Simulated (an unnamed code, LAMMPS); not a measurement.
# Which site? a vacancy of O in amorphous 29Ga2O3-71GeO2 (mol %) (86 atoms), part 2 of 3

Aim: make a vacancy of O at several sites of amorphous 29Ga2O3-71GeO2 (mol %) (86 atoms), relax each, and compare their energies.

unnamed code; Kohn-Sham DFT, PBE, PAW (set soft_2), plane waves.

The cell: 14 Ga, 17 Ge and 55 O. The quench rate of 100 K/ps is orders of magnitude faster than experiment. The starting topology of bonds comes from the classical model. The Brillouin zone is sampled at Γ only, in a cell whose shortest periodic width is 11 Å.

So far. Step 2 (Single point at the start): The r.m.s. force at the start is 0.86 eV/Å. Step 3 (Relaxation): The relaxation converged after 15 steps, 6.39 eV below its start, with a largest force component of 0.041 eV/Å.

## 4. Single point at the relaxed geometry

One more single point at the end of the walk gives the fuller output and checks the residual forces.

The input, input.yaml:

```yaml
crystal:
  lattice:
    - [10.75796, 0.0, 0.0]
    - [0.0, 10.75796, 0.0]
    - [0.0, 0.0, 10.75796]
  atoms:
    - { symbol: Ga, position: [0.63675, 0.51662, 0.99083] }
    - { symbol: Ga, position: [0.31341, 0.86714, 0.53972] }
    - { symbol: Ga, position: [0.65186, 0.25904, 0.45141] }
    - { symbol: Ga, position: [0.35864, 0.4351, 0.05663] }
    - { symbol: Ga, position: [0.25743, 0.65842, 0.26922] }
    - { symbol: Ga, position: [0.54991, 0.65843, 0.55579] }
    [... 74 atom lines left out ...]
    - { symbol: O, position: [0.8862, 0.02824, 0.96089] }
    - { symbol: O, position: [0.47376, 0.31763, 0.12611] }
    - { symbol: O, position: [0.1934, 0.15239, 0.72932] }
    - { symbol: O, position: [0.64965, 0.96854, 0.70543] }
    - { symbol: O, position: [0.07976, 0.66093, 0.85589] }
    - { symbol: O, position: [0.85888, 0.89128, 0.53784] }
kpoints:
  mp_grid: { grid: [1, 1, 1] }
hamiltonian:
  xc: pbe
scf:
  occupations: { method: fixed }
output:
  forces: true
  stress: true
  populations: true
  dos:
    method: { smearing: { sigma: 0.1 } }
    de: 0.1
    projected: { site_lists: { Ga: [Ga], Ge: [Ge], O: [O] } }
  eigenvalues: true
  write_density: true
  write_potential: true
  volumetric_format: npy
```

The run is started by

```sh
> dft run input.yaml --threads 4 --pin off --max-ram 8192MiB --backend cpu --events-out ev --progress --plain --runs-dir out
```

Numbers of over 12 decimals in the logs are rounded to 6 here.

The log of the run:

```text
[...]
Crystal: 86 atoms, lattice volume = 1245.059 Å³
Basis set: ecut = 420 eV, 24303 PW (Γ), exchange–correlation on 144×144×144 points (8 copies of the dense FFT grid, shifted against one another)
Bands: 461, of which v1, the nominal top of the filled ones, is band 375 counted from 1 (374 counted from 0)
Symmetry: 1 space group operations
[...]
k-points: 1
[...]
SCF iter   1: F=—  HF=-157182.144839 eV  |F-HF|=—  |Δ(HF+E_count)|=         —  Δρ=2.55e-3  dr2=7.29e-2  ethr=1.77e-3  ⟨swp⟩=5.0  Hψ=1628  notcnv=0  defer=84
[...]
SCF iter  10: F=-157182.149737 eV  HF=-157182.149737 eV  |F-HF|=2.78e-8  |Δ(HF+E_count)|=   3.14e-8  Δρ=1.21e-6  dr2=2.15e-8  ethr=1.33e-11  ⟨swp⟩=8.0  Hψ=2653  notcnv=0
SCF 1 converged in 10 iterations: F = -157182.149737 eV  dr2 = 2.15e-8
[...]
WARN: The input density's exchange-correlation potential varies sharply where the density is thin. Do not read a vacuum level from v_tot or v_xc, or from such a field of the output density. On a cell that repeats whose density bears no net charge and no dipole along the vacuum's axis use v_es (v_loc + v_h of the components); [...]
SCF converged after 10 iterations
Free energy (F): -157182.149737 eV
[...]
Internal energy: -157182.149737 eV  (E = F + TS)
E sigma→0 (E₀):  -157182.149737 eV
Fermi energy:    4.066298 eV
[...]
--- Forces (eV/Å), atoms counted from 1 ---
  atom   1  Ga     0.02019121     0.02417897    -0.00373964
  atom   2  Ga     0.02787044     0.00015465     0.00284724
  atom   3  Ga     0.00673704    -0.01547293    -0.00722405
  atom   4  Ga    -0.00565418    -0.01078803     0.00906939
  atom   5  Ga    -0.00379424    -0.01602127    -0.00223018
  atom   6  Ga     0.02074953    -0.00558174     0.00751678
  atom   7  Ga    -0.00733967    -0.00427472     0.04133450
  atom   8  Ga    -0.00805528     0.00872096    -0.00299343
  atom   9  Ga     0.01434228    -0.00635152    -0.00127164
  atom  10  Ga     0.01033446    -0.00976083    -0.00870565
  atom  11  Ga     0.00262776    -0.00686202    -0.00313025
  atom  12  Ga     0.01589617    -0.00244815     0.01195065
  atom  13  Ga    -0.00686609    -0.00871300     0.02295417
  atom  14  Ga     0.02163591     0.00890648    -0.01496602
[...]
atom  85  O      0.00753111    -0.00311825    -0.02558477
  atom  86  O     -0.01266598     0.00870940    -0.00234311
  max |Σ_I F_I| component: 1.76e-5 eV/Å
--- Stress (GPa, compression-positive) ---
       -2.455420       0.083735      -1.459965
        0.083735      -3.626574      -2.025746
       -1.459965      -2.025746      -6.062296
  P = ⅓ Tr σ = -4.0481 GPa (-40.481 kbar)
--- Band table (eV) ---
[...]
--- Löwdin populations: 86 sites ---
  site symbol       q [e]
     0     Ga     11.9120
     1     Ga     11.9135
     2     Ga     11.8835
[...]
85      O      6.7193
  spilling = 0.004357 (of n_electrons = 750.000000)
```

Run time: 53 s. Hardware: 4 threads of Arm Neoverse N1, shared host; peak memory 1.9 GiB.

The program notes that the exchange-correlation potential is rough where the density is thin.

Read from the output:

```
free energy                                      : -157182.1497 eV
free energy per atom                             : -1827.6994 eV/atom
SCF cycles                                       : 10
pressure                                         : -4.048 GPa
r.m.s. force component                           : 0.01227 eV/Å
longest force                                    : 0.04731 eV/Å
Fermi energy                                     : 4.066 eV
gap (highest filled to lowest empty level) : 1.534 eV
spilling of the projection                       : 0.004357
```

Löwdin charges by element and coordination (they lack the spilled electrons, 0.038 e an atom on average):

```
element  coordination  atoms  mean charge (e)  spread   least    most
     Ga           all     14             1.05   0.032   0.997    1.12
     Ga             4      7             1.07   0.032    1.02    1.12
     Ga             5      6             1.05    0.02    1.01    1.07
     Ga             6      1            0.997       0   0.997   0.997
     Ge           all     17             1.56  0.0184    1.52    1.59
     Ge             4     15             1.56  0.0146    1.52    1.59
     Ge             5      2             1.53  0.0047    1.52    1.53
      O           all     55           -0.691  0.0281  -0.742  -0.624
      O             2     32           -0.710  0.0162  -0.742  -0.675
      O             3     22           -0.665   0.014  -0.695  -0.639
      O             4      1           -0.624       0  -0.624  -0.624
```

States in the cell by windows of 1 eV, zero at the Fermi level; the larger projections on atomic orbitals stand beside the total:

```
from (eV)  to (eV)  total   O p  Ge p  Ge s
      -10       -9    0.9   0.5   0.0   0.3
       -9       -8   12.4   6.7   0.4   4.0
       -8       -7   10.0   5.6   0.4   2.4
       -7       -6   17.9  10.8   1.0   1.9
       -6       -5   22.4  14.8   2.2   0.6
       -5       -4   35.8  26.0   5.1   0.3
       -4       -3   38.9  30.2   3.2   0.3
       -3       -2   49.7  42.0   2.4   0.3
       -2       -1   78.3  73.1   1.3   0.2
       -1        0   62.1  60.0   0.4   0.1
        0        1    1.6   1.5   0.0   0.0
        1        2    2.0   0.3   0.0   0.6
        2        3    0.8   0.2   0.1   0.3
        3        4   11.0   3.1   0.8   2.7
        4        5   16.0   4.4   1.5   3.6
```

With fixed occupations the program's Fermi level is the highest filled level; weight inside the gap is the broadening of levels at its edges.

Between -25 and -10 eV lie 420 more states.

The levels nearest the highest filled one (over half full), pooled over k-points and spins:

```
level less the highest filled one (eV)  occupation
                                -0.394           2
                                -0.371           2
                                -0.328           2
                                -0.227           2
                                -0.169           2
                                     0           2
                                  1.53           0
                                  2.97           0
                                  3.45           0
                                  3.64           0
                                  3.66           0
                                  3.79           0
```

Valence density in the ab plane at fractional z = 0.273, with atoms of Ga and Ge and O within 0.2 Å of it. It is the smooth field of the valence electrons, not physical close to the nuclei.

Values in e/Å³, 13 rows by 16 columns, each cell a mean:
```
 0  0  0  0  0  1 13  5  0  0  0  1  0  0  0  0
 0  0  0  0  0  0  7  3  0  1  0  0  0  0  0  0
 0  0  0  0  0  0  0  0  0  1  2  0  0  0  0  0
 1  3  1  1  3  0  0  0  0  5 18  1  2  1  0  0
 1  4  1  5 17  1  0  0  0  0  1  1  4  3  0  0
 0  0  0  0  1  1  0  0  0  0  0  0  1  1  0  0
 0  0  0  0  0  1  1  2 14  1  0  1 17  8  0  0
 0  0  0  0  0  0  0  1  3  0  0  0  1  1  0  0
 0  0  0  0  0  0  0  0  0  0  0  0  0  0  0  0
 0  0  0  0  0  0  0  0  0  0  0  0  0  0  0  0
 2  2  0  0  0  0  0  0  0  2  4  1  0  0  0  0
13 12  0  0  0  2  5  1  0  1  1  1  0  0  2  1
 1  0  0  0  0  1  2  0  0  0  0  4  1  1  5  2
```
Columns run along a (10.8 Å), rows up along b (10.8 Å). Atoms in or near the plane, at fractional coordinates: Ga at (0.26, 0.66), Ga at (0.42, 0.92), Ga at (0.52, 0.47), Ga at (0.63, 0.73), Ge at (0.79, 0.49), Ge at (0.05, 0.12), O at (0.63, 0.17), O at (0.38, 0.09), O at (0.90, 0.04), O at (0.79, 0.66), O at (0.08, 0.68).

Electrostatic potential energy in the ab plane at fractional z = 0.273, with atoms of Ga and Ge and O within 0.2 Å of it. With pseudopotentials it is smooth inside the atoms' cores, unlike the true potential.

Ten even steps from '0' (-34 eV) to '9' (11 eV), each cell a mean:
```
999999999864334789875445788889
999999999843433688888778899999
999999999853334787789899999999
999999999876557888888899999999
999999999888888886545789999999
999999877889999874333589999999
952277544578999864343575699999
820036333368999975334630049999
952266333368999988777830049999
998887544578998888888874478999
999998877877886567898753247899
999999999856764334788510015899
999999999988853434688510015899
999999999999864335788752247899
999999999999987667899987789999
999999999999999889999999999999
999999999999999999999999999999
988999999999999899999999999999
777899999999988887437999999998
322478999999987774002899999986
000158999962377776114889999884
100168999920048888877667885344
423578999951268999874335750005
877889999986667899863334761027
```
Columns run along a (10.8 Å; values clipped at the 3rd and 97th percentile), rows up along b (10.8 Å). Atoms in or near the plane, at fractional coordinates: Ga at (0.26, 0.66), Ga at (0.42, 0.92), Ga at (0.52, 0.47), Ga at (0.63, 0.73), Ge at (0.79, 0.49), Ge at (0.05, 0.12), O at (0.63, 0.17), O at (0.38, 0.09), O at (0.90, 0.04), O at (0.79, 0.66), O at (0.08, 0.68).

Filled and empty levels are parted by 1.53 eV (at Γ alone); a semilocal functional tends to put such gaps too low. In a disordered cell it changes from sample to sample, and tail or defect levels can set it. Mean Löwdin charges: Ga +1.05, Ge +1.56, O -0.69 e (they miss 0.44 % of the electrons, so they add up to more than the cell's charge).

## 5. Vacancy of O, site O52

The site has 2 bonded neighbours (Ge2) at 1.80 Å on average, by cutoffs that count no bonds between two metal atoms or like ions. The change is made in the relaxed cell and the atoms are relaxed again, with spin allowed.

The input, input.yaml:

```yaml
crystal:
  lattice:
    - [10.75796, 0.0, 0.0]
    - [0.0, 10.75796, 0.0]
    - [0.0, 0.0, 10.75796]
  atoms:
    [... atom lines 1 to 48 left out ...]
    - { symbol: O, position: [0.06792, 0.2583, 0.19281] }
    - { symbol: O, position: [0.56629, 0.06631, 0.05684] }
    - { symbol: O, position: [0.903, 0.04359, 0.26561] }
    - { symbol: O, position: [0.52385, 0.6328, 0.37972] }
    - { symbol: O, position: [0.96323, 0.2787, 0.93056] }
    - { symbol: O, position: [0.70595, 0.22079, 0.87787] }
    - { symbol: O, position: [0.44183, 0.36763, 0.41066] }
    [... atom lines 56 to 85 left out ...]
magnetization:
  spin_polarized: true
kpoints:
  mp_grid: { grid: [1, 1, 1] }
hamiltonian:
  xc: pbe
scf:
  occupations: { method: fermi_dirac, width: 0.025 }
  lower_state_search: "off"
output:
  forces: true
  eigenvalues: true
relax:
  f_tol: 0.05
  max_steps: 90
```

The log of the run:

```text
[...]
Crystal: 85 atoms, lattice volume = 1245.059 Å³
Basis set: ecut = 420 eV, 24303 PW (Γ), exchange–correlation on 144×144×144 points (8 copies of the dense FFT grid, shifted against one another)
Bands: 458, of which v1, the nominal top of the filled ones, is band 372 counted from 1 (371 counted from 0)
Symmetry: 1 space group operations
[...]
k-points: 1
[...]
Starting moments: Σ|m| = 1.2 μB on 2 of 85 sites
[...]
SCF iter   1: F=—  HF=-156637.407482 eV  |F-HF|=—  |Δ(HF+E_count)|=         —  Δρ=4.85e-2 (↑4.58e-2 ↓4.85e-2)  dr2=7.50e1  dr2_m=1.47e0  M=0.000 μB ∫|m|=0.115 μB  β_m=0.30  ethr=3.10e-3  ⟨swp⟩=6.0  Hψ=3375  notcnv=0  defer=94
[...]
spin=Collinear: Resta preconditioning applied to the charge; magnetization (m = ρ↑ − ρ↓) channel mixes plain (no charge-response kernel on spin).
SCF iter   2: F=—  HF=-156621.939700 eV  |F-HF|=—  |Δ(HF+E_count)|=    1.55e1  Δρ=3.07e-2 (↑2.87e-2 ↓3.07e-2)  dr2=2.73e1  dr2_m=7.27e-1  M=0.000 μB ∫|m|=0.092 μB  β_m=0.30  ethr=3.10e-3  ⟨swp⟩=2.5  Hψ=1523  notcnv=0  defer=160
[...]
SCF iter   6: F=—  HF=-156613.779348 eV  |F-HF|=—  |Δ(HF+E_count)|=   6.99e-2  Δρ=2.12e-3 (↑2.12e-3 ↓2.06e-3)  dr2=2.29e-2  dr2_m=4.36e-2  M=0.000 μB ∫|m|=0.032 μB  β_m=0.30  ethr=1.47e-5  ⟨swp⟩=2.0  Hψ=1403  notcnv=0  defer=158
[...]
spin-set hold released at iteration 6 (site moments contracting): the magnetisation degrees of freedom join the quasi-Newton model from the next iteration; the mixer history was flushed
SCF iter   7: F=—  HF=-156613.787745 eV  |F-HF|=—  |Δ(HF+E_count)|=   8.40e-3  Δρ=1.52e-3 (↑1.52e-3 ↓1.45e-3)  dr2=1.35e-2  dr2_m=2.16e-2  M=0.000 μB ∫|m|=0.025 μB  β_m=0.65  ethr=3.08e-6  ⟨swp⟩=1.0  Hψ=985  notcnv=0  defer=158
[...]
SCF iter  11: F=-156613.802484 eV  HF=-156613.802496 eV  |F-HF|=1.20e-5  |Δ(HF+E_count)|=   1.87e-5  Δρ=1.54e-5 (↑1.52e-5 ↓1.54e-5)  dr2=1.25e-5  dr2_m=3.39e-8  M=0.000 μB ∫|m|=0.000 μB  ethr=8.40e-9  ⟨swp⟩=13.0  Hψ=4240  notcnv=0
WARN: the starting moments were not kept: the SCF closed with an absolute magnetisation of 3.1e-4 μB, where they sum to 1.2 μB in size (2 sites). That is at most 0.1 of that sum. Measured as dr2_m measures the in/out step, that magnetisation stands 3.6e-9 eV from none, [...]
SCF 1 converged in 11 iterations: F = -156613.802484 eV  dr2 = 1.25e-5
[...]
relax step   1: F+E_penalty+E_count = -156613.80248378 eV  Δ(F+E_penalty+E_count) = +0.000e0 eV  max|allowed force component| = 1.203e0 eV/Å  Δτ_max = 0.0000 Å  (11 SCF iters, dr2 threshold 6.25e-5 eV, accepted)
[... from here on, the SCF cycles and remarks between the steps are left out ...]
relax step   2: F+E_penalty+E_count = -156614.34215413 eV  Δ(F+E_penalty+E_count) = -5.397e-1 eV  max|allowed force component| = 6.131e-1 eV/Å  Δτ_max = 0.1949 Å  (6 SCF iters, dr2 threshold 9.04e-5 eV, accepted)
relax step   3: F+E_penalty+E_count = -156614.64078290 eV  Δ(F+E_penalty+E_count) = -2.986e-1 eV  max|allowed force component| = 3.589e-1 eV/Å  Δτ_max = 0.1971 Å  (7 SCF iters, dr2 threshold 2.35e-5 eV, accepted)
relax step   4: F+E_penalty+E_count = -156614.73306988 eV  Δ(F+E_penalty+E_count) = -9.229e-2 eV  max|allowed force component| = 2.551e-1 eV/Å  Δτ_max = 0.0697 Å  (6 SCF iters, dr2 threshold 3.35e-5 eV, accepted)
relax step   5: F+E_penalty+E_count = -156614.78780665 eV  Δ(F+E_penalty+E_count) = -5.474e-2 eV  max|allowed force component| = 1.314e-1 eV/Å  Δτ_max = 0.0793 Å  (6 SCF iters, dr2 threshold 2.23e-5 eV, accepted)
relax step   6: F+E_penalty+E_count = -156614.81357708 eV  Δ(F+E_penalty+E_count) = -2.577e-2 eV  max|allowed force component| = 1.624e-1 eV/Å  Δτ_max = 0.2000 Å  (9 SCF iters, dr2 threshold 4.58e-6 eV, accepted)
relax step   7: F+E_penalty+E_count = -156614.83630852 eV  Δ(F+E_penalty+E_count) = -2.273e-2 eV  max|allowed force component| = 1.094e-1 eV/Å  Δτ_max = 0.0480 Å  (6 SCF iters, dr2 threshold 7.00e-6 eV, accepted)
relax step   8: F+E_penalty+E_count = -156614.84515473 eV  Δ(F+E_penalty+E_count) = -8.846e-3 eV  max|allowed force component| = 6.956e-2 eV/Å  Δτ_max = 0.0187 Å  (6 SCF iters, dr2 threshold 5.43e-6 eV, accepted)
relax step   9: F+E_penalty+E_count = -156614.85271500 eV  Δ(F+E_penalty+E_count) = -7.560e-3 eV  max|allowed force component| = 1.778e-1 eV/Å  Δτ_max = 0.1384 Å  (11 SCF iters, accepted)
relax step  10: F+E_penalty+E_count = -156614.87039010 eV  Δ(F+E_penalty+E_count) = -1.768e-2 eV  max|allowed force component| = 5.808e-2 eV/Å  Δτ_max = 0.0486 Å  (6 SCF iters, dr2 threshold 1.28e-5 eV, accepted)
relax step  11: F+E_penalty+E_count = -156614.87538888 eV  Δ(F+E_penalty+E_count) = -4.999e-3 eV  max|allowed force component| = 4.654e-2 eV/Å  Δτ_max = 0.0597 Å  (9 SCF iters, accepted)
SCF converged after 9 iterations
Magnetization: 0.0000 μB (372.0000 up, 372.0000 down)
Absolute magnetization: 0.0000 μB (∫|ρ↑−ρ↓|, with the PAW one-centre terms)
[...]
Per-site moments (μB) at R_I (Å): [(1.4774459663619963e-9, 0.750609), (-3.040952887946361e-10, 0.762726), (-1.9449708466679965e-10, 0.755952), (-2.5579313983289745e-10, 0.780946), (2.4347144750872533e-10, [...]
Free energy (F): -156614.875389 eV
[...]
Internal energy: -156614.875389 eV  (E = F + TS)
E sigma→0 (E₀):  -156614.875389 eV
Fermi energy:    4.905382 eV
[...]
--- Forces (eV/Å), atoms counted from 1 ---
  atom   1  Ga    -0.01068552     0.00620386     0.00862498
  atom   2  Ga    -0.01043224     0.01108082     0.02339845
  atom   3  Ga     0.01315290     0.00802357     0.01250812
  atom   4  Ga     0.00427688     0.00066636     0.00365703
  atom   5  Ga    -0.00084169    -0.01134643    -0.01831485
  atom   6  Ga    -0.01616900     0.01356000     0.03387566
  atom   7  Ga     0.00273584    -0.00261421    -0.01462597
  atom   8  Ga    -0.00641567    -0.01222721     0.00084534
  atom   9  Ga     0.01103667     0.00996697    -0.03629027
  atom  10  Ga     0.01852732     0.00801337    -0.01739777
  atom  11  Ga     0.02330275    -0.00244363    -0.03626402
  atom  12  Ga     0.00714168     0.02290288    -0.01201819
  atom  13  Ga     0.00059048     0.00170905    -0.00674959
  atom  14  Ga     0.02261173    -0.03803230    -0.01679712
[...]
atom  84  O     -0.00223137    -0.00571537     0.02065826
  atom  85  O      0.00525922    -0.02030490    -0.00346257
  max |Σ_I F_I| component: 7.38e-5 eV/Å
--- Band table (eV) ---
[...]
--- Relaxed structure (11 steps of the walk, 11 accepted, 0 SCFs on fresh bases) ---
  F+E_penalty+E_count = -156614.87538888 eV   max|allowed force component| = 4.654e-2 eV/Å
  atoms:
    - { symbol: Ga, position: [0.628974, 0.510573, 0.995513] }
    - { symbol: Ga, position: [0.313407, 0.871408, 0.521987] }
    - { symbol: Ga, position: [0.654062, 0.257848, 0.452885] }
    - { symbol: Ga, position: [0.355440, 0.430504, 0.056242] }
[...]
- { symbol: O, position: [0.872139, 0.893623, 0.551019] }
```

Wall time 12 min (4 threads); peak memory 3.1 GiB; 48 min of CPU time.

The program notes that starting moments were not kept.

The relaxation converged after 11 steps, 1.07 eV below its start, with a largest force component of 0.047 eV/Å.

The surroundings of the place of the removed atom, after relaxation: 13 atoms, nearest first, with positions taken from that point. Atoms keep their numbers of the cell before the removal, where the removed atom was number 52.

```
atom      x      y      z  distance (Å)  bonds
Ge24   1.06  -0.97   0.12          1.44      4
Ge27  -0.71   0.66   1.28          1.61      5
 O38  -2.05   0.30  -0.17          2.08      3
 O32   1.51  -0.69  -1.59          2.30      2
 O81   1.52   1.93   0.55          2.52      2
Ge28  -1.70   0.02  -1.91          2.56      4
 O84  -0.56   1.36  -2.24          2.68      2
 O43   0.69  -2.68   0.31          2.79      2
 O47   0.54   0.69   2.77          2.91      3
 O40   2.55  -0.68   1.22          2.91      3
 O57  -1.36  -1.77  -1.92          2.94      3
 O48  -1.83  -0.53   2.34          3.01      4
 O50  -1.33   2.34   1.54          3.10      2
```

The column of bonds counts only the pairs O-Ge within 2.27 Å, O-Ga within 2.43 Å, Ge-Ge within 2.71 Å; other neighbours, such as metal atoms beside each other in a compound, aren't counted, and periodic images can show an atom twice.

The largest move is 0.44 Å, by Ge24.

## 6. Vacancy of O, site O75

The site has 4 bonded neighbours (Ga4) at 2.01 Å on average. 

Input and log are left out; they have the form of those shown for this kind of step.

It took 13 min on 4 threads of Arm Neoverse N1, shared host; peak memory 3.1 GiB.

The relaxation converged after 12 steps, 2.06 eV below its start, with a largest force component of 0.025 eV/Å.

The surroundings of the place of the removed atom, after relaxation: 11 atoms, nearest first, with positions taken from that point. Atoms keep their numbers of the cell before the removal, where the removed atom was number 75.

```
atom      x      y      z  distance (Å)  bonds
 O37  -1.20   1.08  -1.28          2.06      3
 O67   0.99  -1.39  -1.32          2.16      3
 Ga8   0.00  -0.05  -2.20          2.20      4
Ga10  -0.79   2.15   0.35          2.32      5
 O48   0.88   2.11   1.33          2.64      3
 O66   1.89  -0.83   1.72          2.68      3
 O65  -1.13  -0.60   2.37          2.69      3
 Ga4  -1.73  -1.80   1.01          2.70      4
 Ga1   2.59  -1.31   0.05          2.90      5
 O46  -1.85  -2.13  -0.84          2.94      2
 O73  -2.26   1.42   1.27          2.96      3
```

The column of bonds counts only the pairs O-Ge within 2.27 Å, O-Ga within 2.50 Å; other neighbours, such as metal atoms beside each other in a compound, aren't counted, and periodic images can show an atom twice.

The largest move is 0.99 Å, by Ga1.

[end of part 2 of 3]

[Logs are printed without paths, hosts, clocks, repeated set-up lines and the standing remarks that a program may print on its own settings, such as how far it seeks lower states.]

[Hosts, paths, dates, database ids (printed as entryN), source tags and the programs' standing remarks are cut or masked in the printed files.]
